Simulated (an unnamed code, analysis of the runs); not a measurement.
**linear Ag chain: one bond drawn out**

How fast does the current decay across a gap in a linear Ag chain?

Main program and level: unnamed code; DFT PBEsol, plane waves, PAW; relaxation of a chain's period, in the first sound run; inputs show where later runs differ.

Report form: the programs' logs are mostly left out.

### Step 1. Starting point

The cell holds 1 atom: 1 Ag. Its edges and angles: a = 7.500 Å, b = 7.500 Å, c = 2.697 Å, α = 90.0°, β = 90.0°, γ = 90.0°. Vacuum lies along a and b. The structure's axis is c.

### Step 2. Relaxing the period

Band widths follow the bond lengths, so the chain is relaxed first. The atoms and the third cell vector are free; the box across stays fixed as vacuum. Moments are seeded so that a magnetic state can form if it lies lower. A Fermi-Dirac smearing is set since the result may be a metal. The pressure printed is a third of the stress's trace over the whole box, vacuum included; only the stress along the axis is relaxed.

input.yaml

```yaml
crystal:
  lattice:
    - [7.5, 0.0, 0.0]
    - [0.0, 7.5, 0.0]
    - [0.0, 0.0, 2.697]
  atoms:
    - { symbol: Ag, position: [0.5, 0.5, 0.0], spin: 0.5 }
magnetization:
  spin_polarized: true
kpoints:
  mp_grid: { grid: [1, 1, 30] }
scf:
  occupations: { method: fermi_dirac, width: 0.05 }
hamiltonian:
  xc: pbesol
relax:
  cell: { fix: [a, b, alpha, beta, gamma] }
  max_steps: 60
```

Started as:

```bash
> dft run input.yaml --threads 4 --pin off --max-ram 8192MiB --backend cpu --events-out ev --progress --plain --runs-dir out
```

Elapsed: 5.3 s, on 4 threads of Arm Neoverse V2, shared host; peak memory 0.4 GiB.

Relaxation path:

```tsv
step	energy less that of the first step (eV)	largest force component (eV/Å)	pressure (GPa)	volume (Å³)
1	0.0000	0.0000	-0.48	151.71
2	-0.0178	0.0000	-0.29	148.60
3	-0.0228	0.0000	-0.02	145.14
4	-0.0233	0.0000	-0.09	146.01
5*	-0.0230	0.0000	-0.09	146.01
```

Relaxation steps marked * repeat the geometry before them on a plane-wave basis chosen anew for their cell, so energy and pressure can jump there.

```tsv
cell as run	before	after	change
c (Å)	2.697	2.596	-3.8 %
```

Final coordinates:

```
Ag
1.0
     7.50000    0.00000    0.00000
     0.00000    7.50000    0.00000
     0.00000    0.00000    2.59581
Ag
1
Direct
  0.50000 0.50000 0.00000
```

Numbers from this step:

| Item | Value |
| --- | --- |
| energy at zero smearing | -7520.5043 eV |
| cell length along the wire | 2.596 Å |

The cell's length comes to 2.596 Å with no moment.

### Step 3. The perfect wire

This step: DFT PBEsol, plane waves, PAW; channels and complex bands of a perfect chain (unnamed code).

At the relaxed period the Bloch states of the perfect chain are found at each energy: those that move forward count the open channels, and those that decay describe how a disturbance dies away inside the wire itself. An energy step of 0.035 eV is under the 0.039 eV that the program asks for its thermal average at 300 K.

input.yaml, the sections that differ from step 2:

```yaml
crystal:
  lattice:
    - [7.5, 0.0, 0.0]
    - [0.0, 7.5, 0.0]
    - [0.0, 0.0, 2.5958089712]
  atoms:
    - { symbol: Ag, position: [0.5, 0.5, 0.0] }
kpoints:
  mp_grid: { grid: [1, 1, 31] }
output:
  transmission:
    e_range: [-2, 2]
    de: 0.035
    kmesh: [1, 1]
    reduced_basis: true
    leads: [[0, 0]]
# scf, hamiltonian: as in step 2
# magnetization: removed
# relax: removed
```

Wall time 7.3 s (4 threads); peak memory 0.43 GiB; 25 s of CPU time.

Numbers from this step:

```
energy at zero smearing                                  : -7520.5023 eV
channels at the energy nearest the Fermi level, one spin : 1
conductance of the lead as this run defines it           : 1.0000 G₀
band gap                                                 : 0 eV
```

Table of open channels of the lead, one spin by energy, zero at the Fermi level:

```tsv
energy (eV)	open channels of the lead, one spin
-2.000	3
-1.790	1
-1.615	0
-1.405	0
-1.195	0
-0.985	1
-0.810	1
-0.600	1
-0.390	1
-0.215	1
-0.005	1
0.205	1
0.415	1
0.590	1
0.800	1
1.010	1
1.185	1
1.395	1
1.605	1
1.815	1
```

The slowest values at each energy, most degenerate partners merged, listed up to 1.5 1/Å. Table of Im kz of the slowest decaying states by energy, zero at the Fermi level:

```tsv
energy (eV)	decay 1 (Å⁻¹)	decay 2 (Å⁻¹)	decay 3 (Å⁻¹)	decay 4 (Å⁻¹)
-2.0000	0.560	0.719	0.719	1.38
-1.7550	0.129	0.469	0.840	0.840
-1.5100	0.165	0.254	0.357	0.928
-1.2650	0.190	0.288	0.324	0.996
-0.9850	0.379	0.384	1.06	1.06
-0.7400	0.414	0.451	1.10	1.11
-0.4950	0.440	0.509	1.14	1.14
-0.2500	0.459	0.559	1.18	1.18
-0.0050	0.473	0.603	1.16	1.21
0.2400	0.482	0.643	1.14	1.22
0.4850	0.486	0.678	1.10	1.20
0.7650	0.486	0.713	1.07	1.17
1.0100	0.481	0.740	1.04	1.15
1.2550	0.472	0.765	1.00	1.13
1.5000	0.458	0.787	0.969	1.11
1.7450	0.440	0.807	0.933	1.09
```

By hand: the program gives 1.3774 × 10^14 S/m² over the cell's cross-section of 56.25 Å² = 5.625 × 10^-19 m², so one cell conducts 7.748 × 10^-5 S. Divided by G0 = 2e²/h = 7.748 × 10^-5 S this is 1.000 G0, a resistance of 12.9 kΩ.

At the computed energy nearest the Fermi level there are 1 channel a spin, and the thermal average gives 1.000 G₀.

### Step 4. The open system, stretch of the bond -0.2 Å

This step: DFT PBEsol, plane waves, PAW; transmission of a junction in a chain (unnamed code).

System of this step: linear Ag chain. The cell holds 12 atoms: 12 Ag. Cell: a = 7.500 Å, b = 7.500 Å, c = 30.950 Å, α = 90.0°, β = 90.0°, γ = 90.0°. Vacuum lies along a and b. The structure's axis is c.

The cell is now read as a scatterer between two semi-infinite leads, named by two sites one period apart. The scattering states in its self-consistent potential are matched to the leads' states at each energy. One point across is taken, as for a wire in vacuum.

input.yaml

```yaml
crystal:
  lattice:
    - [7.5, 0.0, 0.0]
    - [0.0, 7.5, 0.0]
    - [0.0, 0.0, 30.9497076544]
  atoms:
    - { symbol: Ag, position: [0.5, 0.5, 0.0] }
    - { symbol: Ag, position: [0.5, 0.5, 0.083871841] }
    - { symbol: Ag, position: [0.5, 0.5, 0.167743683] }
    - { symbol: Ag, position: [0.5, 0.5, 0.251615524] }
    - { symbol: Ag, position: [0.5, 0.5, 0.335487366] }
    - { symbol: Ag, position: [0.5, 0.5, 0.419359207] }
    - { symbol: Ag, position: [0.5, 0.5, 0.496768952] }
    - { symbol: Ag, position: [0.5, 0.5, 0.580640793] }
    - { symbol: Ag, position: [0.5, 0.5, 0.664512634] }
    - { symbol: Ag, position: [0.5, 0.5, 0.748384476] }
    - { symbol: Ag, position: [0.5, 0.5, 0.832256317] }
    - { symbol: Ag, position: [0.5, 0.5, 0.916128159] }
kpoints:
  mp_grid: { grid: [1, 1, 4] }
scf:
  occupations: { method: fermi_dirac, width: 0.05 }
hamiltonian:
  xc: pbesol
output:
  transmission:
    e_range: [-2, 2]
    de: 0.035
    kmesh: [1, 1]
    reduced_basis: true
    leads: [[11, 0]]
  dos: { projected: true, e_range: [-4, 3] }
  write_potential: true
  write_density: true
  volumetric_format: npy
```

Elapsed: 33 s, on 4 threads; peak memory 3.1 GiB.

This step gave:

```
energy at zero smearing                                      : -90245.8981 eV
transmission at the energy nearest the Fermi level, one spin : 0.9956
step of the lead's Hamiltonian                               : 0.9 meV
conductance of the junction                                  : 0.9956 G₀
```

The transmission, one spin by energy, zero at the Fermi level:

```tsv
energy (eV)	transmission, one spin
-2.000	2.48
-1.790	0.792
-1.615	0.280
-1.405	0
-1.195	0
-0.985	0.896
-0.810	0.962
-0.600	0.981
-0.390	0.990
-0.215	0.994
-0.005	0.996
0.205	0.996
0.415	0.996
0.590	0.996
0.800	0.997
1.010	0.998
1.185	0.998
1.395	0.999
1.605	0.999
1.815	0.999
```

Open channels of the lead, one spin against energy, zero at the Fermi level:

```tsv
energy (eV)	open channels of the lead, one spin
-2.000	3
-1.790	1
-1.615	1
-1.405	0
-1.195	0
-0.985	1
-0.810	1
-0.600	1
-0.390	1
-0.215	1
-0.005	1
0.205	1
0.415	1
0.590	1
0.800	1
1.010	1
1.185	1
1.395	1
1.605	1
1.815	1
```

Projected DOS an atom over height of the atomic layer and energy from the Fermi level. Layers: Ag Ag Ag Ag Ag Ag Ag Ag Ag Ag Ag Ag (hydrogen named only where alone); broadened by a Gaussian of 0.15 eV, since few k-points sample the long cell.

Ten even steps from '_' (0.19 states/eV) to '@' (9.42 states/eV), each cell a mean:
```
________________________
________________________
________________________
________________________
________________________
________________________
________________________
________________________
________________________
__..____________..______
________....____________
________________________
........::::............
----::::----::::----::::
::----::::::::----::::::
****##**++++**##********
@@@@@@@@####@@@@@@@@@@@@
++**==********==**++++++
::::::--::::--::::::::::
::::::::....::::::::::::
----::........::--------
......::++++::..........
```
Columns: height of the atomic layer (Å) from 2.60 to 30.9; rows upwards: energy from the Fermi level (eV) from -3.98 to 1.47.

By hand: the program gives 1.3714 × 10^14 S/m² over the cell's cross-section of 56.25 Å² = 5.625 × 10^-19 m², so one cell conducts 7.714 × 10^-5 S. Divided by G0 = 2e²/h = 7.748 × 10^-5 S this is 0.996 G0, a resistance of 13.0 kΩ.

The conductance is 0.996 G₀, with 1 channel a spin open in the lead. The lead's Hamiltonian steps by 0.9 meV, which the program lets pass, though it counts in the error estimate.

### Step 5. Transmission, stretch of the bond 0.3 Å

The bond is now opened by 0.3 Å, the other bonds kept.

The cell differs from the one that the last finished run ended in (c 30.950 → 31.450 Å).

input.yaml, the sections that differ from step 4:

```yaml
crystal:
  lattice:
    - [7.5, 0.0, 0.0]
    - [0.0, 7.5, 0.0]
    - [0.0, 0.0, 31.4497076544]
  atoms:
    - { symbol: Ag, position: [0.5, 0.5, 0.0] }
    - { symbol: Ag, position: [0.5, 0.5, 0.082538413] }
    - { symbol: Ag, position: [0.5, 0.5, 0.165076827] }
    - { symbol: Ag, position: [0.5, 0.5, 0.24761524] }
    - { symbol: Ag, position: [0.5, 0.5, 0.330153654] }
    - { symbol: Ag, position: [0.5, 0.5, 0.412692067] }
    - { symbol: Ag, position: [0.5, 0.5, 0.50476952] }
    - { symbol: Ag, position: [0.5, 0.5, 0.587307933] }
    - { symbol: Ag, position: [0.5, 0.5, 0.669846346] }
    - { symbol: Ag, position: [0.5, 0.5, 0.75238476] }
    - { symbol: Ag, position: [0.5, 0.5, 0.834923173] }
    - { symbol: Ag, position: [0.5, 0.5, 0.917461587] }
# kpoints, scf, hamiltonian, output: as in step 4
```

Wall time 33 s (4 threads); peak memory 3.1 GiB.

Numbers from this step:

```yaml
energy_at_zero_smearing: -90245.8976 eV
transmission_at_the_energy_nearest_the_fermi_level_one_spin: 0.9840
step_of_the_lead_s_hamiltonian: 1.2 meV
conductance_of_the_junction: 0.9840 G₀
```

The transmission, one spin by energy, zero at the Fermi level:

```tsv
energy (eV)	transmission, one spin
-2.00	2.02
-1.90	1.77
-1.79	0.646
-1.69	0.504
-1.58	0
-1.48	0
-1.37	0
-1.23	0
-1.12	0.186
-1.02	0.767
-0.92	0.874
-0.81	0.923
-0.70	0.945
-0.60	0.956
-0.49	0.964
-0.39	0.971
-0.28	0.977
-0.18	0.981
-0.07	0.983
-0.01	0.984
0.07	0.984
0.17	0.984
0.28	0.983
0.38	0.982
0.48	0.982
0.59	0.982
0.69	0.983
0.80	0.984
0.91	0.985
1.01	0.987
1.11	0.988
1.22	0.989
1.36	0.990
1.47	0.991
1.57	0.992
1.68	0.993
1.78	0.993
1.89	0.994
1.99	0.994
```

Projected DOS an atom over height of the atomic layer and energy from the Fermi level. Layers: Ag Ag Ag Ag Ag Ag Ag Ag Ag Ag Ag Ag (hydrogen named only where alone); broadened by a Gaussian of 0.15 eV, since few k-points sample the long cell.

Ten even steps from '_' (0.2 states/eV) to '@' (10.5 states/eV), each cell a mean:
```
________________________
________________________
________________________
________________________
________________________
________________________
________________________
________________________
________________________
______..____..__________
________________________
________________________
........____............
::::::--....--::::::::::
::::::--::::--::::::::::
++**++********++**++++++
%%%%%%##@@@@##%%%%%%%%%%
++==++--++++--++==++====
::::....::::....::::::::
::::::::::::::::::::::::
::::::::....::::::::::::
......________..........
```
Columns: height of the atomic layer (Å) from 2.60 to 31.4 (not evenly spaced); rows upwards: energy from the Fermi level (eV) from -3.98 to 1.47.

The conductance is 0.984 G₀, with 1 channel a spin open in the lead. The conductance is 0.99 times that of the last run that gave one. The lead's Hamiltonian steps by 1.2 meV, which the program lets pass, though it counts in the error estimate.

### Step 6. Conductance and thermopower from T(E)

This step: Landauer integrals over the computed T(E), interpolated linearly between its energies (analysis of the runs above).

Conductance and thermopower are moments of T(E) over the thermal window; sliding the window along E stands for a gate that leaves T(E) rigid.

Numbers from this step:

| Item | Value |
| --- | --- |
| conductance at 300 K, interpolated from T(E) | 0.9839 G₀ |
| thermopower at 300 K | -0.04714 μV/K |
| Lorenz number over L0 | 0.9990 |

T(E) held rigid; rough near sharp steps of T(E). Table of conductance at 300 K by shift of the leads' level:

```tsv
shift of the leads' level (eV)	conductance at 300 K (G₀)
-1.65	0.349
-1.50	0.00593
-1.15	0.148
-1.00	0.770
-0.85	0.904
-0.70	0.944
-0.55	0.960
-0.40	0.970
-0.25	0.978
-0.10	0.983
0.05	0.984
0.15	0.984
0.30	0.983
0.45	0.982
0.60	0.982
0.75	0.983
0.90	0.985
1.05	0.987
1.20	0.989
1.35	0.990
1.50	0.991
1.65	0.992
```

T(E) held rigid; rough near sharp steps of T(E). The thermopower at 300 K by shift of the leads' level:

shift of the leads' level (eV), thermopower at 300 K (μV/K) and a bar from the least value:
```
    -1.65         77 ################
    -1.55        279 ########################
    -1.50        436 ##############################
    -1.20       -320 
    -1.10        -92 #########
    -1.05        -41 ###########
    -0.95         -9 ############
    -0.85         -4 #############
    -0.80         -2 #############
    -0.70         -1 #############
    -0.60         -1 #############
    -0.55         -1 #############
    -0.45         -1 #############
    -0.35          0 #############
    -0.30          0 #############
    -0.20          0 #############
    -0.10          0 #############
    -0.05          0 #############
     0.05          0 #############
     0.15          0 #############
     0.25          0 #############
     0.30          0 #############
     0.40          0 #############
     0.50          0 #############
     0.55          0 #############
     0.65          0 #############
     0.75          0 #############
     0.80          0 #############
     0.90          0 #############
     1.00          0 #############
     1.05          0 #############
     1.15          0 #############
     1.25          0 #############
     1.30          0 #############
     1.40          0 #############
     1.50          0 #############
     1.55          0 #############
     1.65          0 #############
```

The two levels move by half the bias each and T(E) is held rigid. Table of current from the zero-bias T(E) by bias:

```tsv
bias (V)	current from the zero-bias T(E) (μA)
0.000	0
0.100	7.62
0.200	15.2
0.300	22.9
0.400	30.5
0.500	38.1
0.600	45.7
0.700	53.3
0.800	60.8
0.900	68.4
1.000	75.9
1.100	83.5
1.200	91.0
1.300	98.5
1.400	106
1.500	113
1.600	121
1.700	128
1.800	135
1.900	143
2.000	150
```

By hand, Mott's formula: S = −(π²k²T/3e) d ln T/dE, and π²k²T/3e = 7.33 μV/K × eV at 300 K. The computed T is 0.983 at -0.075 eV and 0.984 at +0.065 eV, so d ln T/dE ≈ 0.00663 per eV and S ≈ -0.0486 μV/K, against -0.0471 from the integrals.

The thermopower is -0.0471 μV/K. The Lorenz ratio is 1.00, where the Wiedemann-Franz law gives 1. Moving the level by up to 0.1 eV either way gives -0.14 to 0.015 μV/K.

### Step 7. Transmission between the leads, stretch of the bond 0.7 Å

This step: DFT PBEsol, plane waves, PAW; transmission of a junction in a chain (unnamed code).

The bond is now opened by 0.7 Å, the other bonds kept.

The cell differs from the one that the last finished run ended in (c 31.450 → 31.850 Å).

input.yaml, the sections that differ from step 5:

```yaml
crystal:
  lattice:
    - [7.5, 0.0, 0.0]
    - [0.0, 7.5, 0.0]
    - [0.0, 0.0, 31.8497076544]
  atoms:
    - { symbol: Ag, position: [0.5, 0.5, 0.0] }
    - { symbol: Ag, position: [0.5, 0.5, 0.081501815] }
    - { symbol: Ag, position: [0.5, 0.5, 0.163003629] }
    - { symbol: Ag, position: [0.5, 0.5, 0.244505444] }
    - { symbol: Ag, position: [0.5, 0.5, 0.326007259] }
    - { symbol: Ag, position: [0.5, 0.5, 0.407509073] }
    - { symbol: Ag, position: [0.5, 0.5, 0.510989112] }
    - { symbol: Ag, position: [0.5, 0.5, 0.592490927] }
    - { symbol: Ag, position: [0.5, 0.5, 0.673992741] }
    - { symbol: Ag, position: [0.5, 0.5, 0.755494556] }
    - { symbol: Ag, position: [0.5, 0.5, 0.836996371] }
    - { symbol: Ag, position: [0.5, 0.5, 0.918498185] }
# kpoints, scf, hamiltonian, output: as in step 5
```

It took 45 s on 4 threads; peak memory 3.1 GiB.

The conductance is 0.889 G₀, with 1 channel a spin open in the lead. The conductance is 0.90 times that of the last run that gave one. The lead's Hamiltonian steps by 2.5 meV, which the program lets pass, though it counts in the error estimate.

### Step 8. Transmission between the leads, stretch of the bond 1.2 Å

The bond is now opened by 1.2 Å, the other bonds kept.

The cell differs from the one that the last finished run ended in (c 31.850 → 32.350 Å).

input.yaml, the sections that differ from step 7:

```yaml
crystal:
  lattice:
    - [7.5, 0.0, 0.0]
    - [0.0, 7.5, 0.0]
    - [0.0, 0.0, 32.3497076544]
  atoms:
    - { symbol: Ag, position: [0.5, 0.5, 0.0] }
    - { symbol: Ag, position: [0.5, 0.5, 0.080242115] }
    - { symbol: Ag, position: [0.5, 0.5, 0.160484231] }
    - { symbol: Ag, position: [0.5, 0.5, 0.240726346] }
    - { symbol: Ag, position: [0.5, 0.5, 0.320968461] }
    - { symbol: Ag, position: [0.5, 0.5, 0.401210576] }
    - { symbol: Ag, position: [0.5, 0.5, 0.518547308] }
    - { symbol: Ag, position: [0.5, 0.5, 0.598789424] }
    - { symbol: Ag, position: [0.5, 0.5, 0.679031539] }
    - { symbol: Ag, position: [0.5, 0.5, 0.759273654] }
    - { symbol: Ag, position: [0.5, 0.5, 0.839515769] }
    - { symbol: Ag, position: [0.5, 0.5, 0.919757885] }
# kpoints, scf, hamiltonian, output: as in step 7
```

Run time: 36 s. Hardware: 4 threads; peak memory 3.2 GiB.

The conductance is 0.635 G₀, with 1 channel a spin open in the lead. The conductance is 0.72 times that of the last run that gave one. The lead's Hamiltonian steps by 3.7 meV, which the program lets pass, though it counts in the error estimate.

### Step 9. Transmission, stretch of the bond 1.8 Å

The bond is now opened by 1.8 Å, the other bonds kept.

The cell differs from the one that the last finished run ended in (c 32.350 → 32.950 Å).

input.yaml

```yaml
crystal:
  lattice:
    - [7.5, 0.0, 0.0]
    - [0.0, 7.5, 0.0]
    - [0.0, 0.0, 32.9497076544]
  atoms:
    - { symbol: Ag, position: [0.5, 0.5, 0.0] }
    - { symbol: Ag, position: [0.5, 0.5, 0.078780941] }
    - { symbol: Ag, position: [0.5, 0.5, 0.157561882] }
    - { symbol: Ag, position: [0.5, 0.5, 0.236342823] }
    - { symbol: Ag, position: [0.5, 0.5, 0.315123764] }
    - { symbol: Ag, position: [0.5, 0.5, 0.393904704] }
    - { symbol: Ag, position: [0.5, 0.5, 0.527314355] }
    - { symbol: Ag, position: [0.5, 0.5, 0.606095296] }
    - { symbol: Ag, position: [0.5, 0.5, 0.684876236] }
    - { symbol: Ag, position: [0.5, 0.5, 0.763657177] }
    - { symbol: Ag, position: [0.5, 0.5, 0.842438118] }
    - { symbol: Ag, position: [0.5, 0.5, 0.921219059] }
kpoints:
  mp_grid: { grid: [1, 1, 4] }
scf:
  occupations: { method: fermi_dirac, width: 0.05 }
hamiltonian:
  xc: pbesol
output:
  transmission:
    e_range: [-2, 2]
    de: 0.035
    kmesh: [1, 1]
    reduced_basis: true
    leads: [[11, 0]]
  dos: { projected: true, e_range: [-4, 3] }
  write_potential: true
  write_density: true
  volumetric_format: npy
  elf: true
```

The job ended after 38 s (4 threads; peak memory 3.3 GiB).

The conductance is 0.293 G₀, with 1 channel a spin open in the lead. The conductance is 0.46 times that of the last run that gave one. The lead's Hamiltonian steps by 4.5 meV, which the program lets pass, though it counts in the error estimate.

(Continued in part 2 of 2.)

[Logs are printed without paths, hosts, clocks, repeated set-up lines and the standing remarks that a program may print on its own settings, such as how far it seeks lower states.]

[Hosts, paths, dates, database ids (printed as entryN), source tags and the programs' standing remarks are cut or masked in the printed files.]
